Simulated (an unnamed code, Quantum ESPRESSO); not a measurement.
# Mode couplings of CdPd in the L10 ordering in a second program, part 5 of 6

Each step names its level of theory.

So far, highest frequency, solved or plainly interpolated (cm⁻¹): step 4 (phonons and couplings with ph.x: Methfessel–Paxton smearing …) 198; step 6 (cutoff 476.199 eV) 198. The relaxed cell has a = 3.001, c = 3.657 Å (conventional setting).

The structure was built from a prototype and need not be the compound's stable phase.

### 7. Resistivity: Methfessel–Paxton smearing of 0.2 eV

A first run on coarse meshes.

This step: DFT PBEsol, scalar-relativistic, plane waves, PAW (unnamed code).

File input.yaml:

```yaml
crystal:
  lattice:
    - [3.0013137985, 0.0, 0.0]
    - [0.0, 3.0013137985, 0.0]
    - [0.0, 0.0, 3.6572272767]
  atoms:
    - { symbol: Cd, position: [0.0, 0.0, 0.0] }
    - { symbol: Pd, position: [0.5, 0.5, 0.5] }
kpoints:
  mp_grid: { grid: [6, 6, 4] }
hamiltonian:
  xc: pbesol
scf:
  occupations: { method: methfessel_paxton, width: 0.2 }
output:
  eigenvalues: true
phonons:
  method: dfpt
  qmesh: [2, 2, 2]
  temperatures: { t_max: 1000, t_step: 50 }
  qpath:
    path:
      - [[0.0, 0.0, 0.0], [0.0, 0.5, 0.0], [0.5, 0.5, 0.0], [0.0, 0.0, 0.0], [0.0, 0.0, 0.5], [0.0, 0.5, 0.5], [0.5, 0.5, 0.5], [0.0, 0.0, 0.5]]
      - [[0.0, 0.5, 0.0], [0.0, 0.5, 0.5]]
      - [[0.5, 0.5, 0.0], [0.5, 0.5, 0.5]]
    npoints: 10
  electrical_resistivity:
    mesh: [8, 8, 8]
    temperatures: [20.0, 50.0, 77.0, 100.0, 150.0, 200.0, 300.0, 400.0, 600.0, 800.0]
  electron_occupations: "off"
```

Run with:

```
$ dft run input.yaml --threads 4 --pin off --max-ram 8192MiB --backend cpu --events-out ev --progress --plain --runs-dir out
```

Numbers of over 12 decimals in the logs are rounded to 6 here.

Log:

```text
[...]
Crystal: 2 atoms, lattice volume = 32.944 Å³
Basis set: ecut = 420 eV, 621 PW (Γ), exchange–correlation on 48×48×50 points (8 copies of the dense FFT grid, shifted against one another)
Bands: 23, of which v1, the nominal top of the filled ones, is band 19 counted from 1 (18 counted from 0)
Symmetry: 16 space group operations
k-points: 30 of 144
[...]
SCF iter   1: F=—  HF=-15091.602889 eV  |F-HF|=—  |Δ(HF+E_count)|=         —  Δρ=1.38e-2  dr2=6.70e-2  ethr=1.77e-3  ⟨swp⟩=5.0  Hψ=2683  notcnv=0
[...]
SCF iter   8: F=-15091.588301 eV  HF=-15091.588301 eV  |F-HF|=1.82e-12  |Δ(HF+E_count)|=    0.00e0  S|Δr|=    0.00e0  Δρ=4.79e-8  dr2=1.67e-13  ethr=1.00e-12  ⟨swp⟩=5.2  Hψ=2680  notcnv=0
SCF 1 converged in 8 iterations: F = -15091.588301 eV  dr2 = 1.67e-13
[...]
iter 1 solved again at ethr=5.07e-9 eV; its pass at ethr=3.10e-3 eV (dr2=1.93e-6 eV) is discarded
SCF iter   1: F=—  HF=-15091.588301 eV  |F-HF|=—  |Δ(HF+E_count)|=         —  Δρ=2.93e-7  dr2=2.30e-11  ethr=5.07e-9  ⟨swp⟩=3.4  Hψ=4506  notcnv=0
eigensolver tolerance schedule: the retry pair's looser diagonalisation over-reported the residual by 84015.49 of it (diagonalisation noise at 0.16 of the residual, at the tolerance the schedule requests for it); recorded, not acted on — ethr = c·dr2/N_el stays at c = 1.0e-1
[...]
SCF iter   2: F=—  HF=-15091.588301 eV  |F-HF|=—  |Δ(HF+E_count)|=   4.37e-9  S|Δr|=    0.00e0  Δρ=2.40e-7  dr2=1.81e-11  ethr=1.00e-12  ⟨swp⟩=2.6  Hψ=1306  notcnv=0
SCF iter   3: F=-15091.588301 eV  HF=-15091.588301 eV  |F-HF|=3.64e-12  |Δ(HF+E_count)|=  5.46e-12  S|Δr|=    0.00e0  Δρ=1.23e-7  dr2=4.64e-12  ethr=1.00e-12  ⟨swp⟩=1.2  Hψ=1572  notcnv=0
SCF 2 converged in 3 iterations: F = -15091.588301 eV  dr2 = 4.64e-12
phonons: the bands overlap, so this run is a metal and interpolates without the dipole-dipole term. If the crystal is really an insulator or semiconductor, its LO-TO splitting is missing
NSCF: frozen V_eff on 30 k-points
WARN: eigensolver did not converge in 3 slots of this pass, the one above among them; of largest residual over every band (k=10): 1 band(s) unlocked (lowest unlocked band 22, counted from 0; max residual 8.04e-4 eV among the unlocked bands, 8.04e-4 eV over every band); of lowest unlocked band (k=8): band 22
[...]
DFPT response loops at q = (0, 0, 0) (fractional): preconditioner auto → Kerker (q_TF=auto, 2.794 Å⁻¹) (partly filled bands, converged f_vac=0.000); β = 1.00, the filter's whole step (`scf.mixing.beta` (0.50) is not read by the response loops under this deck's `scf.mixing.preconditioner`; to damp them name `kerker` or `kerker_dos`, under which they read `scf.mixing.beta`, and type it under 1.00, their step now; both keys bind the ground state too); Broyden in place of MSR1
[...]
SCF iter   1: F=—  HF=-15091.602889 eV  |F-HF|=—  |Δ(HF+E_count)|=         —  Δρ=1.38e-2  dr2=6.70e-2  ethr=1.77e-3  ⟨swp⟩=5.0  Hψ=2683  notcnv=0
[...]
SCF iter   8: F=-15091.588301 eV  HF=-15091.588301 eV  |F-HF|=0.00e0  |Δ(HF+E_count)|=    0.00e0  S|Δr|=    0.00e0  Δρ=4.80e-8  dr2=1.69e-13  ethr=1.00e-12  ⟨swp⟩=2.1  Hψ=1382  notcnv=0
SCF 3 converged in 8 iterations: F = -15091.588301 eV  dr2 = 1.69e-13
[...]
SCF converged after 8 iterations
Stability not checked: this state was not tested for a lower state beside it, because cold or Methfessel-Paxton smearing, or corrected tetrahedra, fill the levels in a way that the test cannot read (fill_not_monotonic; see scf.lower_state_search)
Free energy (F): -15091.588301 eV
[...]
Internal energy: -15091.591613 eV  (E = F + TS)
E sigma→0 (E₀):  -15091.589129 eV
Entropy (-TS):   0.003312 eV (1.656 meV/atom)
Fermi energy:    18.361596 eV
[...]
--- Band table (eV; the first three rows and the last of 30) ---
  k-point 0: bands = [... 15 lower, 15.3171, 16.7815, 16.7815, 17.0816, 21.3583, 26.8146, 26.8146, 27.5921]
  k-point 1: bands = [... 15 lower, 15.0206, 16.4265, 16.4265, 17.0301, 18.4190, 28.3137, 28.3137, 31.7076]
  k-point 2: bands = [... 15 lower, 14.6189, 16.1066, 16.1066, 16.6838, 16.9785, 31.4950, 31.4950, 32.3382]
  k-point 29: bands = [... 15 lower, 14.3769, 16.8356, 17.7009, 22.4997, 24.1530, 24.1530, 24.1805, 24.1805]
--- Phonons (Γ-DFPT): 4 representative perturbations + reference (Σ response iterations 18) ---
  ASR residual: 2.179e-5 → 0.000e0 eV/Å²; symmetrization residual: 9.067e-7 eV/Å²
  ASR residual per site (eV/Å²): 1.51e-5 2.18e-5
  Γ frequencies (cm⁻¹): 0.00 0.00 0.00 148.81 148.81 185.32
--- Phonons (arbitrary-q DFPT): 6 irreducible q on the 2×2×2 mesh ---
  q = [0.0000, 0.0000, 0.0000] (star 1, of the zone-centre solve; hermiticity 2.63e-7, symmetrization 2.76e-12): -0.00 0.00 0.00 148.81 148.81 185.32
  q = [0.0000, 0.0000, -0.5000] (star 1, 4 solved perturbations in 156 linear systems a pass and spin channel, the states on 48 of 144 k-point pairs; hermiticity 3.13e-13, symmetrization 2.07e-12): 102.02 102.02 106.73 106.73 125.56 160.10
  q = [0.0000, -0.5000, 0.0000] (star 2, 6 solved perturbations on 48 of 144 k-point pairs; hermiticity 2.72e-13, symmetrization 5.81e-14): 101.77 108.34 127.33 127.75 145.25 169.83
[...]
sum rule: each row above includes the acoustic sum rule's correction from the zone centre's row sums; it moved no ω² by more than (0.24 cm⁻¹)²
  mesh force constants: q→R imaginary residual 2.72e-17; ASR residual 2.179e-5 → 0.000e0 eV/Å²; symmetrization residual 2.665e-15 eV/Å²
  interpolated dispersion: 93 rows × 6 modes
  density of states and harmonic sums: on the 20×20×18 q-mesh, interpolated from the force constants of a 2×2×2 supercell (no non-analytic term)
  largest difference from the sums on the solved wave vectors: F 8.24e-2 eV, S 1.15e-4 and C_V 3.23e-5 eV/K
  zero-point energy: 0.046330 eV/cell   skipped modes (ω ≤ 0): 3   left out of the sums: 6.94e-5 of the cell's modes: C_V's classical limit lies that fraction below 3 k_B per atom; for a crystal, a wire or a layer, F and S can be off by more, and a phonons.interpolated_qmesh denser along its periods is the remedy for the sampling
--- Electrical resistivity: potentials and phonons of a 2×2×2 supercell ---
  scattering by harmonic phonons alone, with no dipole-dipole term; scattering by other electrons, impurities, surfaces and spin disorder is left out, and so is spin–orbit coupling
  the resistivity is that of a variational response, whose dependence on the energy is improved iteratively
  at the Fermi level of each mesh (of a tensor a third of its trace):
           mesh   spin    states/(eV spin)  plasma energy (eV)         λ      λ_tr    ħω_log (meV)
          8×8×8                     0.2361              6.3048    0.1227    0.1413          12.240
          4×4×4                    14.1465              5.6630    0.6149   17.9089          11.072
  resistivity on the deck's mesh, µΩ·cm:
     T (K)       trace/3  mesh converged            xx            yy            zz    lowest order   relaxation time
     20.00     1.2298e-2              no     1.3748e-2     1.3748e-2     9.3985e-3       2.7272e-2         1.3963e-2
     50.00     3.7475e-1              no     4.3834e-1     4.3834e-1     2.4758e-1       5.2358e-1         3.3622e-1
     77.00     9.2954e-1              no      1.1047e0      1.1047e0     5.7918e-1        1.2099e0         8.2358e-1
    100.00      1.3882e0              no      1.6570e0      1.6570e0     8.5047e-1        1.7882e0          1.2345e0
    150.00      2.3849e0              no      2.8602e0      2.8602e0      1.4345e0        2.9291e0          2.1384e0
    200.00      3.2719e0              no      3.9261e0      3.9261e0      1.9635e0        3.9466e0          2.9360e0
    300.00      5.0720e0              no      6.0970e0      6.0970e0      3.0221e0        5.8041e0          4.5543e0
    400.00      6.7433e0              no      8.1015e0      8.1015e0      4.0269e0        7.5839e0          6.0520e0
    600.00      1.0181e1              no      1.2229e1      1.2229e1      6.0872e0        1.1180e1          9.1357e0
    800.00      1.3523e1              no      1.6219e1      1.6219e1      8.1327e0        1.4939e1          1.2144e1
  mean free path at 20 K (of a tensor a third of its trace): 16501 nm by what each carries, 11783 by the Fermi surface alone
  Hall coefficient in a weak field at 20 K (a third of the trace): 8.979e-12 m³/C (how far it moves between the two finest meshes is not known); by each state's relaxation time: -6.299e-12 m³/C; by a constant relaxation time: 5.077e-12 m³/C
[...]
the resistivity times a path that all electrons share, by the Fermi surface of the deck's mesh alone (a third of the trace): 1.477e-15 Ω·m²
  not converged in the mesh (λ; λ_tr; the resistivity at 20 K by 115.95 %; the resistivity at 50 K by 104.11 %; the resistivity at 77 K by 116.78 %; the resistivity at 100 K by 114.47 %; the resistivity at 150 K by 116.22 %; the resistivity at 200 K by 105.82 %; the resistivity at 300 K by 103.00 %; the resistivity at 400 K by 95.90 %; the resistivity at 600 K by 91.44 %; the resistivity at 800 K by 86.10 %): between [...]
  vibrations of 8 cells: unjudged by the run; compare a larger repeat
  the changes of the potential over all sites missed a rigid shift's by 0.00 % (the site terms' by 0.04 %)
  between the force constants' wavevectors the phonons are obtained by Fourier interpolation alone: phonons.electron_occupations is off
```

Wall time 52 s (4 threads of Arm Neoverse V1, shared host); peak memory 0.64 GiB.

Numbers from this step:

| Item | Value |
| --- | --- |
| zero point energy | 0.04633 eV/cell |
| share of imaginary modes in the plain interpolation between solved wavevectors | 0 |
| highest frequency, solved or plainly interpolated | 193.9 cm⁻¹ |
| Debye temperature (second moment) | 243 K |
| resistivity at 300 K | 5.072 μΩ cm, mean of the axes |
| coupling constant λ | 0.1227 |
| density of states at the Fermi level | 0.2361 states/eV a spin and cell |
| log mean phonon energy ħω_log | 12.24 meV |
| transport coupling constant λ_tr | 0.1367, 0.1367, 0.1505 (xx, yy, zz) |
| Drude plasma energy | 5.366, 5.366, 7.853 eV (xx, yy, zz) |
| resistivity times mean free path | 17.54, 17.54, 9.236 × 10⁻¹⁶ Ω m² (xx, yy, zz) |
| second-moment phonon energy ħω₂ | 14.06 meV, from the broadened α²F curve |
| coupling λ by branch | 0.0364, 0.0279, 0.0188, 0.0181, 0.0108, 0.0107 (branches by rank of frequency) |

Solved on the 2×2×2 mesh alone; all other wavevectors are interpolated. The phonon branches at the labelled points (cm⁻¹):

```tsv
point	branch 1	branch 2	branch 3	branch 4	branch 5	branch 6
Γ	0	0	0	149	149	185
halfway	57	68	100	138	161	170
X	102	108	127	128	145	170
halfway	97	104	124	135	169	178
M	95	95	120	141	189	189
halfway	72	90	126	137	159	172
Γ	0	0	0	149	149	185
halfway	56	56	81	137	137	177
Z	102	102	107	107	126	160
halfway	77	79	103	109	169	175
R	47	66	99	115	188	194
halfway	81	92	127	130	173	181
A	128	130	137	137	155	155
halfway	75	75	125	133	168	171
Z	102	102	107	107	126	160
jump to X	102	108	127	128	145	170
halfway	83	96	100	112	175	185
R	47	66	99	115	188	194
jump to M	95	95	120	141	189	189
halfway	111	111	125	135	177	177
A	128	130	137	137	155	155
```

The phonon branches as a text plot (rows in cm⁻¹):

```
    190 |           ***                ****               ***
    182 |**       **  **   *****      ** ***            ***  *
    174 |  *   ****     **      *    *     *      **   * *    *
    166 |   ***  *     *  *      * ***      **  ******  *      *
    158 |  * *          ** *      *         * ***   * *         *
    149 |**    **       *   ***     *       ** ***     *
    141 |  *  *    *****   *   *   *          *      *      **
    133 |   *    **      **     *          ********   *       ***
    125 |    * *****     *        *        *  **  **   *     ****
    117 |   * *     *****        *     ****  * *   **   * ***
    109 |      ***     *  *       *****  ** **  *   ******    *
    101 |      *****  * *         *******   *   *     ****** *
     93 |    **   *****  *      *  **      *     *   *   *  *
     85 |  *           *         *  *      *        **   *
     77 |   **          * *          *    *       ***     *
     69 |   *            *     **     ****         *       *
     61 |                 **          *   *               *
     53 |  *                           * *                 *
     44 | **                   *        *
     36 |                  *  *
     28 | *                 *
     20 |**                 * *
     12 |*
      4 |                    *
         Γ     X     M       Γ    Z     R     A       Z|X  R|M  A
```

Table of Eliashberg function α²F by phonon energy; read off at these points:

```tsv
phonon energy (meV)	α²F	α²F tr
1.50	0	0
2.00	1.0e-4	0
2.50	1.0e-4	0
3.00	2.5e-4	1.0e-4
3.50	0.00123	3.1e-4
4.00	0.00194	6.6e-4
4.50	0.00298	0.00119
5.00	0.00396	0.00195
5.50	0.00580	0.00352
6.00	0.00856	0.00649
6.50	0.0140	0.0136
7.00	0.0247	0.0279
7.50	0.0341	0.0415
8.00	0.0331	0.0416
8.50	0.0333	0.0426
9.00	0.0356	0.0463
9.50	0.0398	0.0547
10.00	0.0456	0.0668
10.50	0.0537	0.0827
11.00	0.0606	0.0961
11.50	0.0560	0.0908
12.00	0.0517	0.0837
12.50	0.0740	0.109
12.68	0.0894	0.127
13.00	0.0789	0.101
13.50	0.0464	0.0467
14.00	0.0512	0.0491
14.50	0.0778	0.0762
15.00	0.0652	0.0701
15.50	0.0368	0.0339
16.00	0.0359	0.0291
16.50	0.0518	0.0416
17.00	0.0630	0.0547
17.19	0.0643	0.0589
17.50	0.0562	0.0517
18.00	0.0423	0.0363
18.50	0.0415	0.0334
19.00	0.0351	0.0281
19.50	0.0331	0.0288
20.00	0.0299	0.0278
20.50	0.0239	0.0244
21.00	0.0447	0.0424
21.50	0.0855	0.0785
21.70	0.0894	0.0849
21.88	0.0885	0.0856
22.00	0.0851	0.0813
22.50	0.0396	0.0407
23.00	0.0154	0.0188
23.50	0.00554	0.00588
```

Resistivity, by row:

```tsv
T (K)	ρ_xx (μΩ cm)	ρ_yy	ρ_zz	ρ by Ziman's lowest order, mean	ρ by relaxation times, mean	within 2 % of the coarser mesh
20	0.01375	0.01375	0.009399	0.02727	0.01396	no
50	0.4383	0.4383	0.2476	0.5236	0.3362	no
77	1.105	1.105	0.5792	1.21	0.8236	no
100	1.657	1.657	0.8505	1.788	1.234	no
150	2.86	2.86	1.434	2.929	2.138	no
200	3.926	3.926	1.964	3.947	2.936	no
300	6.097	6.097	3.022	5.804	4.554	no
400	8.102	8.102	4.027	7.584	6.052	no
600	12.23	12.23	6.087	11.18	9.136	no
800	16.22	16.22	8.133	14.94	12.14	no
```

[end of part 5 of 6]

[Logs are printed without paths, hosts, clocks, repeated set-up lines and the standing remarks that a program may print on its own settings, such as how far it seeks lower states.]

[Hosts, paths, dates, database ids (printed as entryN), source tags and the programs' standing remarks are cut or masked in the printed files.]

[This study's Quantum ESPRESSO runs used version 7.5.]
